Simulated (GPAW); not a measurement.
# 1T-NiI2 monolayer: work function by functional and basis, part 2 of 2

How far do functional and basis move the work function of 1T-NiI2 monolayer? Where a layer proves gapped, the work function hangs on where the smearing puts the Fermi level, and the band edges take its place.

GPAW 26.7.0; GPAW, PAW setups; layer in a repeated cell with vacuum, relaxation of atoms and in-plane cell (the session's first sound run).

So far, upper work function (eV): step 3 (plane waves, PBE) 5.08; step 4 (RPBE) 4.99; step 5 (GPAW, PAW setups) 5.32.

### 6. Self-consistent run: xc = "vdW-DF2"

The same geometry under vdW-DF2, to see how far the functional moves the levels against the vacuum (the van der Waals functionals take revPBE setups).

File run.py:

```python
import json
import numpy as np
from ase import Atoms
from gpaw import GPAW, PW

slab = Atoms(
    ['I', 'Ni', 'I'],
    positions=[
        [1.98494, 1.14601, 8.00000],
        [0.00000, -0.00000, 9.51644],
        [-0.00000, 2.29201, 11.03289]],
    cell=[[3.96988, -0.0, 0.0], [-1.98494, 3.43802, 0.0], [0.0, 0.0, 19.0329]],
    pbc=[True, True, False],
    magmoms=[0.0, 2.0, 0.0])

slab.calc = GPAW(mode=PW(400), xc='vdW-DF2', kpts={'size': (9, 9, 1), 'gamma': True},
                 occupations={'name': 'fermi-dirac', 'width': 0.05}, nbands='160%',
                 convergence={'density': 1e-05}, maxiter=200,
                 poissonsolver={'dipolelayer': 'xy'},
                 symmetry={'tolerance': 1e-3}, txt='slab.txt')
result = {}
energy = slab.get_potential_energy()
fermi = slab.calc.get_fermi_level()
v = slab.calc.get_electrostatic_potential().mean((0, 1)) - fermi
n = slab.calc.get_pseudo_density().mean((0, 1))
L = slab.cell[2, 2]
z = np.arange(len(v)) * L / len(v)
low, high = slab.positions[:, 2].min(), slab.positions[:, 2].max()
below, above = np.interp([low - 5.8, high + 5.8], z, v)
slopes = [np.interp(x, z, np.gradient(v, z)) for x in (low - 5.8, high + 5.8)]
eps = np.array([[slab.calc.get_eigenvalues(k, s) for k in range(len(slab.calc.get_ibz_k_points()))]
                for s in range(slab.calc.get_number_of_spins())]) - fermi
top, bottom = eps[eps < 0].max(), eps[eps > 0].min()
dipole = slab.get_dipole_moment()[2]
print(f'energy {energy:.4f} eV, Fermi level {fermi:.4f} eV, dipole {dipole:.5f} e A')
print(f'potential 5.8 A off the faces, from the Fermi level: lower {below:.4f} eV, upper {above:.4f} eV')
print(f'slope of the potential there: lower {slopes[0]:.5f}, upper {slopes[1]:.5f} eV/A')
print(f'nearest levels on the mesh: {top:.4f} and {bottom:.4f} eV')
print('magnetic moment', round(slab.get_magnetic_moment(), 3))
result.update(energy=energy, fermi=fermi, dipole=dipole, below=below, above=above, slopes=slopes, edges=[top, bottom],
              z=z.tolist(), v=v.tolist(), n=n.tolist(), positions=slab.positions.tolist(),
              forces=slab.get_forces(apply_constraint=False).tolist(), moments=slab.get_magnetic_moments().tolist())
json.dump(result, open('result.json', 'w'))
```

The run is started by

```bash
OMP_NUM_THREADS=1 OPENBLAS_NUM_THREADS=1 python run.py
```

Run time: 60 s. Hardware: 1 thread of Arm Neoverse V2, shared host; peak memory 0.48 GiB.

This step gave:

* dipole along the normal: 7.39e-6 e·Å
* levels nearest the Fermi level on the mesh: -0.1324, 0.2011 eV from the Fermi level
* upper work function: 5.448 eV
* lower work function: 5.446 eV
* site moments: 0.1990, 1.261, 0.1990 μB
* sum of the site moments: 1.659 μB

Table of electrostatic potential energy of an electron (without an applied field's), less the Fermi level, planar mean by z:

z (Å), electrostatic potential energy of an electron (without an applied field's), less the Fermi level, planar mean (eV) and a bar from the least value:
```
      0.0        5.4 ##############################
      0.5        5.4 ##############################
      1.0        5.4 ##############################
      1.5        5.4 ##############################
      2.0        5.4 ##############################
      2.5        5.4 ##############################
      3.0        5.4 ##############################
      3.5        5.4 ##############################
      4.0        5.4 ##############################
      4.5        5.4 ##############################
      5.0        5.4 ##############################
      5.5        5.4 ##############################
      6.0        5.2 ##############################
      6.5        4.6 #############################
      7.0        2.2 #########################
      7.5       -6.2 ##############
      8.0      -16.2 
      8.5       -7.6 ############
      9.0       -3.2 ##################
      9.5       -6.1 ##############
     10.0       -3.4 ##################
     10.5       -6.9 #############
     11.0      -16.3 
     11.5       -7.1 #############
     12.0        1.9 #########################
     12.5        4.5 #############################
     13.0        5.2 ##############################
     13.5        5.4 ##############################
     14.0        5.4 ##############################
     14.5        5.4 ##############################
     15.0        5.4 ##############################
     15.5        5.4 ##############################
     16.0        5.4 ##############################
     16.5        5.4 ##############################
     17.0        5.4 ##############################
     17.5        5.4 ##############################
     18.0        5.4 ##############################
     18.5        5.4 ##############################
```

The highest filled level lies 0.132 eV under the Fermi level, so the ionisation energy from the upper face is 5.448 + 0.132 = 5.580 eV, against 5.264 eV in the base run.

### 7. Self-consistent run: xc = "LDA"

The same geometry under LDA, to see how far the functional moves the levels against the vacuum.

run.py, as its differences from that of step 6:

```diff
@@ -15,3 +15,3 @@
 
-slab.calc = GPAW(mode=PW(400), xc='vdW-DF2', kpts={'size': (9, 9, 1), 'gamma': True},
+slab.calc = GPAW(mode=PW(400), xc='LDA', kpts={'size': (9, 9, 1), 'gamma': True},
                  occupations={'name': 'fermi-dirac', 'width': 0.05}, nbands='160%',
```

Wall time 47 s (1 thread); peak memory 0.27 GiB.

Numbers from this step:

| Quantity | Value |
| --- | --- |
| dipole along the normal | 1.07e-5 e·Å |
| levels nearest the Fermi level on the mesh | -0.01693, 0.1002 eV from the Fermi level |
| upper work function | 5.333 eV |
| lower work function | 5.331 eV |
| site moments | 0.2032, 1.205, 0.2032 μB |
| sum of the site moments | 1.612 μB |

The electrostatic potential energy of an electron (without an applied field's), less the Fermi level, planar mean by z:

| z (Å) | electrostatic potential energy of an electron (without an applied field's), less the Fermi level, planar mean (eV) |
| --- | --- |
| 0.0 | 5.33 |
| 0.5 | 5.33 |
| 1.0 | 5.33 |
| 1.5 | 5.33 |
| 2.0 | 5.33 |
| 2.5 | 5.33 |
| 3.0 | 5.33 |
| 3.5 | 5.33 |
| 4.0 | 5.33 |
| 4.5 | 5.33 |
| 5.0 | 5.32 |
| 5.5 | 5.29 |
| 6.0 | 5.17 |
| 6.5 | 4.61 |
| 7.0 | 2.28 |
| 7.5 | -5.96 |
| 8.0 | -15.9 |
| 8.5 | -7.14 |
| 9.0 | -2.64 |
| 9.5 | -5.48 |
| 10.0 | -2.79 |
| 10.5 | -6.45 |
| 11.0 | -16.0 |
| 11.5 | -6.82 |
| 12.0 | 1.97 |
| 12.5 | 4.54 |
| 13.0 | 5.15 |
| 13.5 | 5.29 |
| 14.0 | 5.32 |
| 14.5 | 5.33 |
| 15.0 | 5.33 |
| 15.5 | 5.33 |
| 16.0 | 5.33 |
| 16.5 | 5.33 |
| 17.0 | 5.33 |
| 17.5 | 5.33 |
| 18.0 | 5.33 |
| 18.5 | 5.33 |

The highest filled level lies 0.0169 eV under the Fermi level, so the ionisation energy from the upper face is 5.333 + 0.0169 = 5.350 eV, against 5.264 eV in the base run.

### 8. Self-consistent run: xc = "revPBE"

The same geometry under revPBE, to see how far the functional moves the levels against the vacuum.

run.py, as its differences from that of step 7:

```diff
@@ -15,3 +15,3 @@
 
-slab.calc = GPAW(mode=PW(400), xc='LDA', kpts={'size': (9, 9, 1), 'gamma': True},
+slab.calc = GPAW(mode=PW(400), xc='revPBE', kpts={'size': (9, 9, 1), 'gamma': True},
                  occupations={'name': 'fermi-dirac', 'width': 0.05}, nbands='160%',
```

It took 55 s on 1 thread; peak memory 0.29 GiB.

This step gave:

```yaml
dipole_along_the_normal: 7.38e-6 e·Å
levels_nearest_the_fermi_level_on_the_mesh: -0.2129, 0.2796 eV from the Fermi level
upper_work_function: 4.990 eV
lower_work_function: 4.988 eV
site_moments: 0.1972, 1.300, 0.1972 μB
upper_ionisation_energy: 5.203 eV
sum_of_the_site_moments: 1.694 μB
```

Table of electrostatic potential energy of an electron (without an applied field's), less the Fermi level, planar mean by z:

| z (Å) | electrostatic potential energy of an electron (without an applied field's), less the Fermi level, planar mean (eV) |
| --- | --- |
| 0.0 | 4.99 |
| 0.5 | 4.99 |
| 1.0 | 4.99 |
| 1.5 | 4.99 |
| 2.0 | 4.99 |
| 2.5 | 4.99 |
| 3.0 | 4.99 |
| 3.5 | 4.99 |
| 4.0 | 4.99 |
| 4.5 | 4.99 |
| 5.0 | 4.98 |
| 5.5 | 4.95 |
| 6.0 | 4.82 |
| 6.5 | 4.27 |
| 7.0 | 1.95 |
| 7.5 | -6.32 |
| 8.0 | -16.2 |
| 8.5 | -7.60 |
| 9.0 | -3.18 |
| 9.5 | -6.04 |
| 10.0 | -3.33 |
| 10.5 | -6.91 |
| 11.0 | -16.3 |
| 11.5 | -7.18 |
| 12.0 | 1.64 |
| 12.5 | 4.21 |
| 13.0 | 4.81 |
| 13.5 | 4.95 |
| 14.0 | 4.98 |
| 14.5 | 4.99 |
| 15.0 | 4.99 |
| 15.5 | 4.99 |
| 16.0 | 4.99 |
| 16.5 | 4.99 |
| 17.0 | 4.99 |
| 17.5 | 4.99 |
| 18.0 | 4.99 |
| 18.5 | 4.99 |

The highest filled level lies 0.213 eV under the Fermi level, so the ionisation energy from the upper face is 4.990 + 0.213 = 5.203 eV, against 5.264 eV in the base run.

### 9. Real-space grid: mode = "fd"

A real-space grid is a second complete basis, so it checks the plane-wave result.

run.py, as its differences from that of step 8:

```diff
@@ -3,3 +3,3 @@
 from ase import Atoms
-from gpaw import GPAW, PW
+from gpaw import GPAW
 
@@ -15,3 +15,3 @@
 
-slab.calc = GPAW(mode=PW(400), xc='revPBE', kpts={'size': (9, 9, 1), 'gamma': True},
+slab.calc = GPAW(mode='fd', h=0.18, xc='PBE', kpts={'size': (9, 9, 1), 'gamma': True},
                  occupations={'name': 'fermi-dirac', 'width': 0.05}, nbands='160%',
```

The job ended after 3.1 min (1 thread; peak memory 0.76 GiB).

Numbers from this step:

* dipole along the normal: -1.63e-4 e·Å
* levels nearest the Fermi level on the mesh: -0.1805, 0.2482 eV from the Fermi level
* upper work function: 5.084 eV
* lower work function: 5.082 eV
* site moments: 0.1984, 1.287, 0.1984 μB
* upper ionisation energy: 5.265 eV
* sum of the site moments: 1.684 μB

Electrostatic potential energy of an electron (without an applied field's), less the Fermi level, planar mean against z:

z (Å), electrostatic potential energy of an electron (without an applied field's), less the Fermi level, planar mean (eV) and a bar from the least value:
```
      0.0        5.1 ##############################
      0.5        5.1 ##############################
      1.0        5.1 ##############################
      1.5        5.1 ##############################
      2.0        5.1 ##############################
      2.5        5.1 ##############################
      3.0        5.1 ##############################
      3.5        5.1 ##############################
      4.0        5.1 ##############################
      4.5        5.1 ##############################
      5.0        5.1 ##############################
      5.5        5.0 ##############################
      6.0        4.9 ##############################
      6.5        4.4 #############################
      7.0        2.0 ##########################
      7.5       -6.2 ##############
      8.0      -16.2 
      8.5       -7.5 ############
      9.0       -3.1 ##################
      9.5       -5.9 ##############
     10.0       -3.2 ##################
     10.5       -6.8 #############
     11.0      -16.2 
     11.5       -7.1 #############
     12.0        1.7 #########################
     12.5        4.3 #############################
     13.0        4.9 ##############################
     13.5        5.0 ##############################
     14.0        5.1 ##############################
     14.5        5.1 ##############################
     15.0        5.1 ##############################
     15.5        5.1 ##############################
     16.0        5.1 ##############################
     16.5        5.1 ##############################
     17.0        5.1 ##############################
     17.5        5.1 ##############################
     18.0        5.1 ##############################
     18.5        5.1 ##############################
```

The highest filled level lies 0.180 eV under the Fermi level, so the ionisation energy from the upper face is 5.084 + 0.180 = 5.265 eV, against 5.264 eV in the base run.

### 10. Atomic orbitals: mode = "lcao"

Atom-centred orbitals end a few angstrom from the surface, which tests how much the density's tail matters.

run.py, as its differences from that of step 9:

```diff
@@ -15,4 +15,4 @@
 
-slab.calc = GPAW(mode='fd', h=0.18, xc='PBE', kpts={'size': (9, 9, 1), 'gamma': True},
-                 occupations={'name': 'fermi-dirac', 'width': 0.05}, nbands='160%',
+slab.calc = GPAW(mode='lcao', basis='dzp', h=0.18, xc='PBE', kpts={'size': (9, 9, 1), 'gamma': True},
+                 occupations={'name': 'fermi-dirac', 'width': 0.05}, nbands='120%',
                  convergence={'density': 1e-05}, maxiter=200,
```

The job ended after 59 s (1 thread; peak memory 0.34 GiB).

This step gave:

```
dipole along the normal                    : -1.64e-4 e·Å
levels nearest the Fermi level on the mesh : -0.2713, 0.3433 eV from the Fermi level
upper work function                        : 4.790 eV
lower work function                        : 4.788 eV
site moments                               : 0.1723, 1.369, 0.1723 μB
upper ionisation energy                    : 5.061 eV
sum of the site moments                    : 1.714 μB
```

Electrostatic potential energy of an electron (without an applied field's), less the Fermi level, planar mean against z:

| z (Å) | electrostatic potential energy of an electron (without an applied field's), less the Fermi level, planar mean (eV) |
| --- | --- |
| 0.0 | 4.79 |
| 0.5 | 4.79 |
| 1.0 | 4.79 |
| 1.5 | 4.79 |
| 2.0 | 4.79 |
| 2.5 | 4.79 |
| 3.0 | 4.79 |
| 3.5 | 4.79 |
| 4.0 | 4.79 |
| 4.5 | 4.79 |
| 5.0 | 4.79 |
| 5.5 | 4.78 |
| 6.0 | 4.70 |
| 6.5 | 4.21 |
| 7.0 | 1.90 |
| 7.5 | -6.40 |
| 8.0 | -16.5 |
| 8.5 | -7.81 |
| 9.0 | -3.43 |
| 9.5 | -6.26 |
| 10.0 | -3.56 |
| 10.5 | -7.15 |
| 11.0 | -16.5 |
| 11.5 | -7.27 |
| 12.0 | 1.62 |
| 12.5 | 4.14 |
| 13.0 | 4.69 |
| 13.5 | 4.78 |
| 14.0 | 4.79 |
| 14.5 | 4.79 |
| 15.0 | 4.79 |
| 15.5 | 4.79 |
| 16.0 | 4.79 |
| 16.5 | 4.79 |
| 17.0 | 4.79 |
| 17.5 | 4.79 |
| 18.0 | 4.79 |
| 18.5 | 4.79 |

The highest filled level lies 0.271 eV under the Fermi level, so the ionisation energy from the upper face is 4.790 + 0.271 = 5.061 eV, against 5.264 eV in the base run.

### 11. Cost and result by level

Times are for 1 thread of Arm Neoverse V2, shared host. The series side by side:

| no. | run | upper work function (eV) | time | memory (GiB) |
| --- | --- | --- | --- | --- |
| 1 | pw | 5.083 | 56 s | 0.28 |
| 2 | RPBE | 4.992 | 57 s | 0.28 |
| 3 | optPBE vdW | 5.321 | 67 s | 0.48 |
| 4 | vdW DF2 | 5.448 | 60 s | 0.48 |
| 5 | LDA | 5.333 | 47 s | 0.27 |
| 6 | revPBE | 4.990 | 55 s | 0.29 |
| 7 | fd | 5.084 | 3.1 min | 0.76 |
| 8 | lcao | 4.790 | 59 s | 0.34 |

### 12. Side by side

Results and costs are gathered.

This step: comparison of work functions, dipole and cost (GPAW 26.7.0).

Ladder, by row:

| step | code | work function, upper (eV) | work function, lower (eV) | dipole (e Å) | wall time (s) | peak memory (GiB) | threads |
| --- | --- | --- | --- | --- | --- | --- | --- |
| pw | GPAW | 5.083 | 5.081 | 7.91e-6 | 56.12 | 0.28 | 1 |
| RPBE | GPAW | 4.992 | 4.99 | 7.22e-6 | 56.66 | 0.28 | 1 |
| optPBE-vdW | GPAW | 5.321 | 5.319 | 7.59e-6 | 66.53 | 0.48 | 1 |
| vdW-DF2 | GPAW | 5.448 | 5.446 | 7.39e-6 | 59.92 | 0.48 | 1 |
| LDA | GPAW | 5.333 | 5.331 | 1.07e-5 | 46.84 | 0.27 | 1 |
| revPBE | GPAW | 4.99 | 4.988 | 7.38e-6 | 55.28 | 0.29 | 1 |
| fd | GPAW | 5.084 | 5.082 | -1.63e-4 | 183.5 | 0.76 | 1 |
| lcao | GPAW | 4.79 | 4.788 | -1.64e-4 | 58.85 | 0.34 | 1 |

### 13. A changed run

One more run, with changed settings.

This step: GPAW, PAW setups; slab in vacuum (GPAW 26.7.0).

run.py, as its differences from that of step 10:

```diff
@@ -3,3 +3,3 @@
 from ase import Atoms
-from gpaw import GPAW
+from gpaw import GPAW, PW
 
@@ -15,5 +15,5 @@
 
-slab.calc = GPAW(mode='lcao', basis='dzp', h=0.18, xc='PBE', kpts={'size': (9, 9, 1), 'gamma': True},
-                 occupations={'name': 'fermi-dirac', 'width': 0.05}, nbands='120%',
-                 convergence={'density': 1e-05}, maxiter=200,
+slab.calc = GPAW(mode=PW(140), xc='PBE', kpts={'size': (9, 9, 1), 'gamma': True},
+                 occupations={'name': 'fermi-dirac', 'width': 0.05}, nbands='160%',
+                 convergence={'density': 1e-05}, maxiter=100,
                  poissonsolver={'dipolelayer': 'xy'},
```

It took 12 s on 1 thread; peak memory 0.16 GiB.

The run finished. A setting was moved off its sound value on purpose, so it serves as a test and not as the result.

The fault put into the input: a cutoff far too low (ecut = 140).

Side by side:

| quantity | this run | sound run | difference |
| --- | --- | --- | --- |
| upper work function (eV) | 5.4634 | 5.0827 | 0.381 |
| lower work function (eV) | 5.4615 | 5.0808 | 0.381 |
| sum of the site moments (μB) | 1.6073 | 1.6839 | -0.0765 |

The two runs differ clearly in the lower work function: 5.46 eV against 5.08 eV.

### 14. Summary of results

- work function, both faces (Fermi level placed in the gap by the smearing): 5.08 eV
- ionisation energy from the upper face (highest filled level on the mesh): 5.26 eV
- electron affinity from the upper face (lowest empty Kohn-Sham level on the mesh): 4.83 eV
- dipole along the normal: 7.9e-6 e Å, near the numerical noise

With plane waves and PBE the ionisation energy from the upper face is 5.26 eV and the Kohn-Sham electron affinity 4.83 eV. The levels nearest the Fermi level on the mesh lie 0.430 eV apart, so the slab is gapped there: the smearing puts the Fermi level inside the gap, and from either face the ionisation energy is the work function plus 0.18 eV. Both are Kohn-Sham levels on the mesh, and semilocal gaps are too small, so the affinity tends to come out too large and the ionisation energy too small. Work functions of a gapped slab move with the place of the Fermi level in the gap; over the runs without a planted fault the highest filled level on the mesh lies 5.06 (lcao) to 5.58 eV (vdW-DF2) under the upper vacuum level. With elements this heavy, spin-orbit coupling can move band edges by tenths of an eV. One magnetic start was tried; another order may lie lower. The layer's cell and atoms come from the relaxation; spin-orbit coupling and temperature are left out.

[Logs are printed without paths, hosts, clocks, repeated set-up lines and the standing remarks that a program may print on its own settings, such as how far it seeks lower states.]

[Hosts, paths, dates, database ids (printed as entryN), source tags and the programs' standing remarks are cut or masked in the printed files.]
